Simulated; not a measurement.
## C on Al(110): change of the work function

Aim: the work function of Al(110) at several coverages of C (longbridge site), and the dipole that each adsorbate carries.

Calculated with an electronic-structure code; plane-wave DFT, PBE, built-in PAW, in the first sound run; inputs show where later runs differ.

Most raw output is cut from this account.

In doubt: Bader basins on short bonds can need a finer grid (steps 3, 4, 5), which would bear on Bader charges.

### 1. The starting structure

The cell holds 5 atoms: 5 Al. Cell: a = 4.050 Å, b = 2.864 Å, c = 23.728 Å, α = 90.0°, β = 90.0°, γ = 90.0°. Vacuum lies along c.

### 2. The clean slab

The bare slab comes first, as the zero from which every change is counted. The two lowest layers are held at bulk places and the upper ones relax. The dipole correction removes the false field that a one-sided slab makes across the periodic vacuum, so each face gets a flat vacuum level of its own.

Input file input.yaml:

```yaml
crystal:
  lattice:
    - [4.05, 0.0, 0.0]
    - [0.0, 2.8637824638, 0.0]
    - [0.0, 0.0, 23.7275649276]
  atoms:
    - { symbol: Al, position: [0.0, 0.0, 0.3793056737] }
    - { symbol: Al, position: [0.5, 0.5, 0.4396528368] }
    - { symbol: Al, position: [0.0, 0.0, 0.5] }
    - { symbol: Al, position: [0.5, 0.5, 0.5603471632] }
    - { symbol: Al, position: [0.0, 0.0, 0.6206943263] }
kpoints:
  mp_grid: { grid: [8, 10, 1] }
hamiltonian:
  xc: pbe
scf:
  occupations: { method: fermi_dirac, width: 0.1 }
  convergence: { dr2_threshold: 1.0e-08 }
efield:
  axis: 3
  dipole_correction: true
  ramp_position: 0.97
  ramp_width: 0.06
relax:
  f_tol: 0.02
  max_steps: 60
  constraints: [{ sites: [0, 1] }]
output:
  write_potential: true
  write_density: true
  volumetric_format: npy
```

The run is started by

```
> dft run input.yaml --threads 4 --pin off --max-ram 6144MiB --backend cpu --events-out ev --progress --plain --runs-dir out
```

It took 13 s on 4 threads of Arm Neoverse N1, shared host; peak memory 0.5 GiB; 51 s of CPU time.

Step by step:

```tsv
step	energy less that of the first step (eV)	largest force component (eV/Å)
1	0.0000	0.2224
2	-0.0114	0.0520
3	-0.0117	0.0113
```

Forces are held to the 4 operations that the run works with; a distortion that breaks them can't arise in this run.

The atoms that moved most (Å):

```tsv
atom	dx	dy	dz	length
Al5	0.000	0.000	-0.093	0.093
Al3	0.000	0.000	-0.029	0.029
Al4	0.000	0.000	0.015	0.015
```

Final coordinates:

```xyz
5
Lattice="4.0500 0.0000 0.0000 0.0000 2.8638 0.0000 0.0000 0.0000 23.7276" Properties=species:S:1:pos:R:3
Al    0.0000    0.0000    9.0000
Al    2.0250    1.4319   10.4319
Al    0.0000    0.0000   11.8345
Al    2.0250    1.4319   13.3105
Al    0.0000    0.0000   14.6346
```

This step gave:

```
energy at zero smearing   : -2686.0940 eV
work function, upper face : 3.995 eV
dipole along the normal   : -1.76e-4 e·Å
```

Running mean over 1.432 Å of the planar mean; the ramp of the sawtooth is left out. Table of electron's electrostatic potential energy less the Fermi level by z:

```tsv
z (Å)	electron's electrostatic potential energy less the Fermi level (eV)
3	3.99
4	3.99
5	3.99
6	3.95
7	3.59
8	0.664
9	-3.65
10	-4.67
11	-4.82
12	-4.64
13	-4.67
14	-4.99
15	-2.40
16	2.24
17	3.82
18	3.98
19	3.99
20	3.99
```

The relaxation took 3 steps and lowered the energy by 0.012 eV; the largest force on the free atoms ends at 0.011 eV/Å.

The work function of the upper face is 3.99 eV.

### 3. Adsorbate added, k-mesh 3×4×1, coverage 0.111 ML

System of this step: Al45C (C/Al(110)). The cell holds 46 atoms: 45 Al and 1 C. Its edges and angles: a = 12.150 Å, b = 8.591 Å, c = 24.135 Å, α = 90.0°, β = 90.0°, γ = 90.0°. Vacuum lies along c.

The clean slab as it ended is repeated in the plane and the adsorbate is set on one face; the cell's size fixes the coverage, and the k-mesh shrinks with it to keep the sampling density about even. Adsorbate and upper layers relax, since the dipole depends on the height.

Input file input.yaml:

```yaml
crystal:
  lattice:
    - [12.15, 0.0, 0.0]
    - [0.0, 8.5913473914, 0.0]
    - [0.0, 0.0, 24.1345817776]
  atoms:
    - { symbol: Al, position: [0.0, 0.0, 0.3729088858] }
    - { symbol: Al, position: [0.1666666667, 0.1666666667, 0.4322383262] }
    - { symbol: Al, position: [0.0, 0.0, 0.4903550414] }
    - { symbol: Al, position: [0.1666666667, 0.1666666667, 0.5515131667] }
    - { symbol: Al, position: [0.0, 0.0, 0.6063739539] }
    - { symbol: Al, position: [0.0, 0.3333333333, 0.3729088858] }
    - { symbol: Al, position: [0.1666666667, 0.5, 0.4322383262] }
    - { symbol: Al, position: [0.0, 0.3333333333, 0.4903550414] }
[... 34 atom lines left out ...]
    - { symbol: Al, position: [0.6666666667, 0.6666666667, 0.4903550414] }
    - { symbol: Al, position: [0.8333333333, 0.8333333333, 0.5515131667] }
    - { symbol: Al, position: [0.6666666667, 0.6666666667, 0.6063739539] }
    - { symbol: C, position: [0.1666666667, 0.0, 0.6270911142] }
kpoints:
  mp_grid: { grid: [3, 4, 1] }
hamiltonian:
  xc: pbe
scf:
  occupations: { method: fermi_dirac, width: 0.1 }
  convergence: { dr2_threshold: 1.0e-08 }
efield:
  axis: 3
  dipole_correction: true
  ramp_position: 0.97
  ramp_width: 0.06
relax:
  f_tol: 0.02
  max_steps: 60
  constraints:
    - { sites: [0, 1, 5, 6, 10, 11, 15, 16, 20, 21, 25, 26, 30, 31, 35, 36, 40, 41] }
output:
  bader: true
  write_potential: true
  write_density: true
  volumetric_format: npy
```

Elapsed: 11 min, on 4 threads; peak memory 4.6 GiB.

Relaxation path:

```tsv
step	energy less that of the first step (eV)	largest force component (eV/Å)
1	0.0000	2.5020
2	-0.5116	1.9230
3	-0.8457	0.6541
4	-1.0016	0.2651
5	-1.0212	0.0190
```

The run keeps the 4 symmetry operations that it works with, so distortions that break them were not tested.

The atoms that moved most (Å):

```tsv
atom	dx	dy	dz	length
C46	0.000	0.000	-0.669	0.669
Al4	0.000	0.142	-0.061	0.154
Al14	0.000	-0.142	-0.061	0.154
Al20	-0.079	0.000	0.105	0.131
Al5	0.079	0.000	0.105	0.131
Al10	-0.092	0.050	0.011	0.105
Al15	-0.092	-0.050	0.011	0.105
Al25	0.092	0.050	0.011	0.105
```

This step gave:

- energy at zero smearing: -24424.8195 eV
- work function, upper face: 4.017 eV
- dipole along the normal: 0.007388 e·Å

Running mean over 1.432 Å of the planar mean; the ramp of the sawtooth is left out. Electron's electrostatic potential energy less the Fermi level against z:

z (Å), electron's electrostatic potential energy less the Fermi level (eV) and a bar from the least value:
```
        3       4.03 ##############################
        4       4.03 ##############################
        5       4.03 ##############################
        6       3.99 ##############################
        7       3.63 #############################
        8       0.72 ###################
        9      -3.57 #####
       10      -4.60 ##
       11      -4.81 #
       12      -4.59 ##
       13      -4.59 ##
       14      -5.12 
       15      -2.60 ########
       16       2.26 ########################
       17       3.85 #############################
       18       4.00 ##############################
       19       4.02 ##############################
       20       4.02 ##############################
       21       4.02 ##############################
```

The relaxation took 5 steps and lowered the energy by 1.0 eV; the largest force on the free atoms ends at 0.019 eV/Å.

The covered face has 4.02 eV, +0.02 eV against the clean one; the bare back face has moved by +0.04 eV, a measure of how thin the slab is. The added atoms end 0.3 Å under the highest substrate atom on average, so this is no overlayer any more.

### 4. Adsorbate added, k-mesh 4×5×1, coverage 0.25 ML

System of this step: Al20C (C/Al(110)). The cell holds 21 atoms: 20 Al and 1 C. Cell: a = 8.100 Å, b = 5.728 Å, c = 24.135 Å, α = 90.0°, β = 90.0°, γ = 90.0°. Vacuum lies along c.

Another coverage, to see how the dipoles act on each other as their distance changes.

Input file input.yaml:

```yaml
crystal:
  lattice:
    - [8.1, 0.0, 0.0]
    - [0.0, 5.7275649276, 0.0]
    - [0.0, 0.0, 24.1345817776]
  atoms:
    - { symbol: Al, position: [0.0, 0.0, 0.3729088858] }
    - { symbol: Al, position: [0.25, 0.25, 0.4322383262] }
    - { symbol: Al, position: [0.0, 0.0, 0.4903550414] }
    - { symbol: Al, position: [0.25, 0.25, 0.5515131667] }
    - { symbol: Al, position: [0.0, 0.0, 0.6063739539] }
    - { symbol: Al, position: [0.0, 0.5, 0.3729088858] }
    - { symbol: Al, position: [0.25, 0.75, 0.4322383262] }
    - { symbol: Al, position: [0.0, 0.5, 0.4903550414] }
    - { symbol: Al, position: [0.25, 0.75, 0.5515131667] }
    - { symbol: Al, position: [0.0, 0.5, 0.6063739539] }
    - { symbol: Al, position: [0.5, 0.0, 0.3729088858] }
    - { symbol: Al, position: [0.75, 0.25, 0.4322383262] }
    - { symbol: Al, position: [0.5, 0.0, 0.4903550414] }
    - { symbol: Al, position: [0.75, 0.25, 0.5515131667] }
    - { symbol: Al, position: [0.5, 0.0, 0.6063739539] }
    - { symbol: Al, position: [0.5, 0.5, 0.3729088858] }
    - { symbol: Al, position: [0.75, 0.75, 0.4322383262] }
    - { symbol: Al, position: [0.5, 0.5, 0.4903550414] }
    - { symbol: Al, position: [0.75, 0.75, 0.5515131667] }
    - { symbol: Al, position: [0.5, 0.5, 0.6063739539] }
    - { symbol: C, position: [0.25, 0.0, 0.6270911142] }
kpoints:
  mp_grid: { grid: [4, 5, 1] }
hamiltonian:
  xc: pbe
scf:
  occupations: { method: fermi_dirac, width: 0.1 }
  convergence: { dr2_threshold: 1.0e-08 }
efield:
  axis: 3
  dipole_correction: true
  ramp_position: 0.97
  ramp_width: 0.06
relax:
  f_tol: 0.02
  max_steps: 60
  constraints: [{ sites: [0, 1, 5, 6, 10, 11, 15, 16] }]
output:
  bader: true
  dos: { projected: true, e_range: [-8, 4] }
  write_potential: true
  write_density: true
  volumetric_format: npy
  elf: true
```

Elapsed: 4.1 min, on 4 threads; peak memory 1.8 GiB; 16 min of CPU time.

Relaxation path:

```tsv
step	energy less that of the first step (eV)	largest force component (eV/Å)
1	0.0000	2.4906
2	-0.5116	1.8595
3	-0.8264	0.5498
4	-0.9566	0.1844
5	-0.9801	0.0696
6	-0.9829	0.0270
7	-0.9831	0.0040
```

Forces are held to the 4 operations that the run works with; a distortion that breaks them can't arise in this run.

The atoms that moved most (Å):

```tsv
atom	dx	dy	dz	length
C21	0.000	0.000	-0.611	0.611
Al20	0.209	0.000	0.080	0.224
Al10	-0.209	0.000	0.080	0.224
Al5	0.073	0.000	0.160	0.176
Al15	-0.073	0.000	0.160	0.176
Al4	0.000	0.108	-0.039	0.115
Al9	0.000	-0.108	-0.039	0.115
Al14	0.000	-0.057	-0.012	0.058
```

Final coordinates:

```xyz
21
Lattice="8.1000 0.0000 0.0000 0.0000 5.7276 0.0000 0.0000 0.0000 24.1346" Properties=species:S:1:pos:R:3
Al    0.0000    0.0000    9.0000
Al    2.0250    1.4319   10.4319
Al   -0.0159    0.0000   11.7921
Al    2.0250    1.5401   13.2720
Al    0.0729    0.0000   14.7948
Al    0.0000    2.8638    9.0000
Al    2.0250    4.2957   10.4319
Al   -0.0270    2.8638   11.8750
Al    2.0250    4.1875   13.2720
Al   -0.2091    2.8638   14.7144
Al    4.0500    0.0000    9.0000
Al    6.0750    1.4319   10.4319
Al    4.0659    0.0000   11.7921
Al    6.0750    1.3748   13.2981
Al    3.9771    0.0000   14.7948
Al    4.0500    2.8638    9.0000
Al    6.0750    4.2957   10.4319
Al    4.0770    2.8638   11.8750
Al    6.0750    4.3527   13.2981
Al    4.2591    2.8638   14.7144
C     2.0250    0.0000   14.5235
```

This step gave:

```
energy at zero smearing        : -10994.1723 eV
work function, upper face      : 4.019 eV
work function, lower face      : 4.056 eV
dipole along the normal        : 0.009398 e·Å
step between the vacuum levels : -0.03665 eV
```

The density of states has structure finer than the step of the table below, so its rows give means over 0.5 eV, whole bins alone (the curve runs from -8 to 1.98 eV). Peaks (eV: height): -5.62: 14.9, -4.21: 29.5, -3.94: 18.9, 0.54: 19.4, 1.05: 19.7, 1.44: 17.1, 1.86: 20.0.

Table of density of states by energy, zero at the Fermi level; means over each step:

energy (eV), density of states (states/eV a cell) and a bar from the least value:
```
     -7.5        4.4 
     -7.0        4.4 
     -6.5        4.7 #
     -6.0        5.7 #######
     -5.5        6.8 ############
     -5.0        5.4 #####
     -4.5        6.6 ###########
     -4.0        8.7 ######################
     -3.5        8.2 ###################
     -3.0        6.3 #########
     -2.5        9.7 ##########################
     -2.0        7.8 #################
     -1.5       10.0 ############################
     -1.0        8.3 ###################
     -0.5        8.2 ###################
      0.0        8.7 #####################
      0.5       10.3 #############################
      1.0       10.4 ##############################
      1.5       10.3 #############################
```

Projected DOS per atom over height of the atomic layer and energy from the Fermi level. Layers: Al4 Al4 Al4 Al4 Al4C from below.

Values in states/eV, 22 rows by 5 columns, each cell a mean:
```
0.71 0.41 0.49 0.43 0.57
0.58 0.41 0.42 0.37 0.48
0.57 0.46 0.46 0.34 0.51
0.65 0.39 0.40 0.41 0.56
0.51 0.37 0.38 0.29 0.45
0.52 0.31 0.33 0.22 0.45
0.45 0.32 0.33 0.30 0.38
0.51 0.39 0.41 0.35 0.52
0.55 0.34 0.38 0.32 0.50
0.50 0.42 0.40 0.37 0.51
0.41 0.44 0.35 0.40 0.44
0.36 0.29 0.29 0.25 0.40
0.29 0.36 0.28 0.30 0.37
0.39 0.34 0.39 0.38 0.47
0.29 0.38 0.31 0.34 0.35
0.25 0.25 0.24 0.25 0.26
0.29 0.40 0.32 0.38 0.35
0.22 0.29 0.25 0.29 0.25
0.20 0.30 0.25 0.27 0.21
0.16 0.24 0.24 0.23 0.18
0.15 0.23 0.25 0.21 0.15
0.14 0.23 0.28 0.24 0.14
```
Columns: height of the atomic layer (Å) from 9 to 14.7; rows upwards: energy from the Fermi level (eV) from -7.96 to 1.95.

Valence density in the ca plane at fractional y = 0.000, with atoms of Al and C within 0.2 Å of it. It is the smooth field of the valence electrons, not physical close to the nuclei.

Values in e/Å³, 12 rows by 16 columns, each cell a mean:
```
0.0 0.0 0.1 0.1 0.2 0.2 0.1 0.2 0.2 0.1 0.1 0.0 0.0 0.0 0.0 0.0
0.0 0.0 0.1 0.2 0.2 0.2 0.2 0.2 0.2 0.1 0.0 0.0 0.0 0.0 0.0 0.0
0.0 0.0 0.0 0.1 0.2 0.2 0.1 0.2 0.1 0.1 0.0 0.0 0.0 0.0 0.0 0.0
0.0 0.0 0.0 0.1 0.2 0.2 0.2 0.2 0.2 0.1 0.0 0.0 0.0 0.0 0.0 0.0
0.0 0.0 0.1 0.2 0.2 0.2 0.2 0.2 0.2 0.1 0.0 0.0 0.0 0.0 0.0 0.0
0.0 0.0 0.1 0.1 0.2 0.2 0.1 0.2 0.1 0.1 0.1 0.0 0.0 0.0 0.0 0.0
0.0 0.0 0.1 0.1 0.2 0.2 0.1 0.2 0.2 0.1 0.1 0.0 0.0 0.0 0.0 0.0
0.0 0.0 0.1 0.2 0.2 0.2 0.2 0.2 0.5 0.4 0.1 0.0 0.0 0.0 0.0 0.0
0.0 0.0 0.0 0.1 0.2 0.2 0.1 0.2 1.3 0.9 0.1 0.0 0.0 0.0 0.0 0.0
0.0 0.0 0.0 0.1 0.2 0.2 0.1 0.2 1.1 0.8 0.1 0.0 0.0 0.0 0.0 0.0
0.0 0.0 0.1 0.2 0.2 0.2 0.2 0.2 0.4 0.3 0.1 0.0 0.0 0.0 0.0 0.0
0.0 0.0 0.1 0.1 0.2 0.2 0.1 0.2 0.1 0.1 0.1 0.0 0.0 0.0 0.0 0.0
```
Columns run along c (16.0 Å, from fractional 0.24 to 0.91 of the cell), rows up along a (8.1 Å). Atoms in or near the plane, at fractional coordinates: Al at (0.37, 0.00), Al at (0.49, 0.00), Al at (0.61, 0.01), Al at (0.37, 0.50), Al at (0.49, 0.50), Al at (0.61, 0.49), C at (0.60, 0.25).

Electrostatic potential energy in the ca plane at fractional y = 0.000, with atoms of Al and C within 0.2 Å of it. With pseudopotentials it is smooth inside the atoms' cores, unlike the true potential.

Ten even steps from '0' (-19 eV) to '9' (4 eV), each cell a mean:
```
99999840341276214304774023037899999999999999
99999862001577510026886311268999999999999999
99999986546788764567888765689999999999999999
99999998888888888888888888899999999999999999
99999999998877889988778899999999999999999999
99999999998877889988778899999999999999999999
99999999988888888888778899999999999999999999
99999987777888876778888877889999999999999999
99999874213688631147887532478999999999999999
99999851120477302115785111047999999999999999
99999730451266215403773045126899999999999999
99999840341376314304773044127899999999999999
99999862001577510026885111157999999999999999
99999986546788765568887533579999999999999999
99999998888888888888887324799999999999999999
99999999998877889988883000699999999999999999
99999999998877889988872000599999999999999999
99999999888888888888885101799999999999999999
99999987767888877778887535789999999999999999
99999874223688642247887311368999999999999999
99999850120477401115774023037899999999999999
99999730451266215403773155116899999999999999
```
Columns run along c (16.0 Å, from fractional 0.24 to 0.91 of the cell; values clipped at the 3rd and 97th percentile), rows up along a (8.1 Å). Atoms in or near the plane, at fractional coordinates: Al at (0.37, 0.00), Al at (0.49, 0.00), Al at (0.61, 0.01), Al at (0.37, 0.50), Al at (0.49, 0.50), Al at (0.61, 0.49), C at (0.60, 0.25).

ELF in the ca plane at fractional y = 0.000, with atoms of Al and C within 0.2 Å of it. It is the smooth field of the valence electrons, not physical close to the nuclei.

Ten even steps from '0' (0.00) to '9' (0.88), each cell a mean:
```
01368995221567611037666301388742000000000000
01257997435767752267667754798642000000000000
00135677777766665566666777876421000000000000
00012345566666554456676655543210000000000000
00000112345665533346777532210000000000000000
00000012345665432346787532100000000000000000
00001223455666543346776543321100000000000000
00023567777666665566666677765320000000000000
00246888656767764467667777888631000000000000
01368996213667630147666521588742000000000000
01368994440567512126655112278642000000000000
01368995221667611136543111156531000000000000
01257997435777752356434433455320000000000000
00135777777766666654335899874210000000000000
00012345556666554433357899975200000000000000
00000112235666543222468537985210000000000000
00000011234666432222468416985210000000000000
00001223445666544332357779985210000000000000
00123566667766665543346899974210000000000000
00246888657766764565334677764310000000000000
01368996213677631146533211255421000000000000
01368994440567512126654123167642000000000000
```
Columns run along c (16.0 Å, from fractional 0.24 to 0.91 of the cell), rows up along a (8.1 Å). Atoms in or near the plane, at fractional coordinates: Al at (0.37, 0.00), Al at (0.49, 0.00), Al at (0.61, 0.01), Al at (0.37, 0.50), Al at (0.49, 0.50), Al at (0.61, 0.49), C at (0.60, 0.25).

The relaxation took 7 steps and lowered the energy by 0.98 eV; the largest force on the free atoms ends at 0.0040 eV/Å.

By hand: a sheet of dipoles makes a step −p/(ε₀A) in the electron's potential. With e/ε₀ = 180.95 V·Å, p = 0.009398 e·Å and A = 46.39 Å², that is −180.95 × (0.009398) / 46.39 = -0.037 eV, and the two vacuum levels of the run differ by -0.037 eV.

The covered face has 4.02 eV, +0.02 eV against the clean one; the bare back face has moved by +0.06 eV, a measure of how thin the slab is. The added atoms end 0.3 Å under the highest substrate atom on average, so this is no overlayer any more.

### 5. Adsorbate added, k-mesh 4×5×1, coverage 0.5 ML

System of this step: Al10C (C/Al(110)). The cell holds 22 atoms: 20 Al and 2 C. Cell: a = 8.100 Å, b = 5.728 Å, c = 24.135 Å, α = 90.0°, β = 90.0°, γ = 90.0°. Vacuum lies along c.

Edit input.yaml of step 4 so:

```diff
@@ -27,2 +27,3 @@
     - { symbol: C, position: [0.25, 0.0, 0.6270911142] }
+    - { symbol: C, position: [0.75, 0.5, 0.6270911142] }
 kpoints:
@@ -49,2 +50 @@
   volumetric_format: npy
-  elf: true
```

It took 4.9 min on 4 threads; peak memory 1.9 GiB; 19 min of CPU time.

The steps of the relaxation:

```tsv
step	energy less that of the first step (eV)	largest force component (eV/Å)
1	0.0000	2.4102
2	-0.9522	1.7936
3	-1.6145	0.6554
4	-1.9038	0.3162
5	-2.0659	0.2006
6	-2.0942	0.0780
7	-2.1082	0.0307
8	-2.1102	0.0102
```

The run keeps the 8 symmetry operations that it works with, so distortions that break them were not tested.

The atoms that moved most (Å):

```tsv
atom	dx	dy	dz	length
C21	0.000	0.000	-0.702	0.702
C22	0.000	0.000	-0.702	0.702
Al20	0.174	0.000	0.370	0.409
Al5	0.174	0.000	0.370	0.409
Al10	-0.174	0.000	0.370	0.409
Al15	-0.174	0.000	0.370	0.409
Al19	0.000	0.135	-0.035	0.140
Al9	0.000	-0.135	-0.035	0.140
```

Final coordinates:

```xyz
22
Lattice="8.1000 0.0000 0.0000 0.0000 5.7276 0.0000 0.0000 0.0000 24.1346" Properties=species:S:1:pos:R:3
Al    0.0000    0.0000    9.0000
Al    2.0250    1.4319   10.4319
Al   -0.0155    0.0000   11.8284
Al    2.0250    1.5673   13.2759
Al    0.1740    0.0000   15.0044
Al    0.0000    2.8638    9.0000
Al    2.0250    4.2957   10.4319
Al    0.0155    2.8638   11.8284
Al    2.0250    4.1603   13.2759
Al   -0.1740    2.8638   15.0044
Al    4.0500    0.0000    9.0000
Al    6.0750    1.4319   10.4319
Al    4.0655    0.0000   11.8284
Al    6.0750    1.2965   13.2759
Al    3.8760    0.0000   15.0044
Al    4.0500    2.8638    9.0000
Al    6.0750    4.2957   10.4319
Al    4.0345    2.8638   11.8284
Al    6.0750    4.4310   13.2759
Al    4.2240    2.8638   15.0044
C     2.0250    0.0000   14.4322
C     6.0750    2.8638   14.4322
```

The relaxation took 8 steps and lowered the energy by 2.1 eV; the largest force on the free atoms ends at 0.010 eV/Å.

The covered face has 4.02 eV, +0.03 eV against the clean one; the bare back face has moved by +0.15 eV, a measure of how thin the slab is. The added atoms end 0.6 Å under the highest substrate atom on average, so this is no overlayer any more.

[end of part 1 of 2]

[Logs are printed without paths, hosts, clocks, repeated set-up lines and the standing remarks that a program may print on its own settings, such as how far it seeks lower states.]

[Hosts, paths, dates, database ids (printed as entryN), source tags and the programs' standing remarks are cut or masked in the printed files.]

[Maps of the electrostatic potential energy from the program leave out the sawtooth potential of an applied field or a dipole correction, so their vacuum need not be flat; planar profiles and work functions include it.]

[The density of states shown here was stored with 400 of the rows of the run's finer table, so its peaks can read low, often by over a quarter, or be missed, and its means over a window can be off by a tenth or more.]
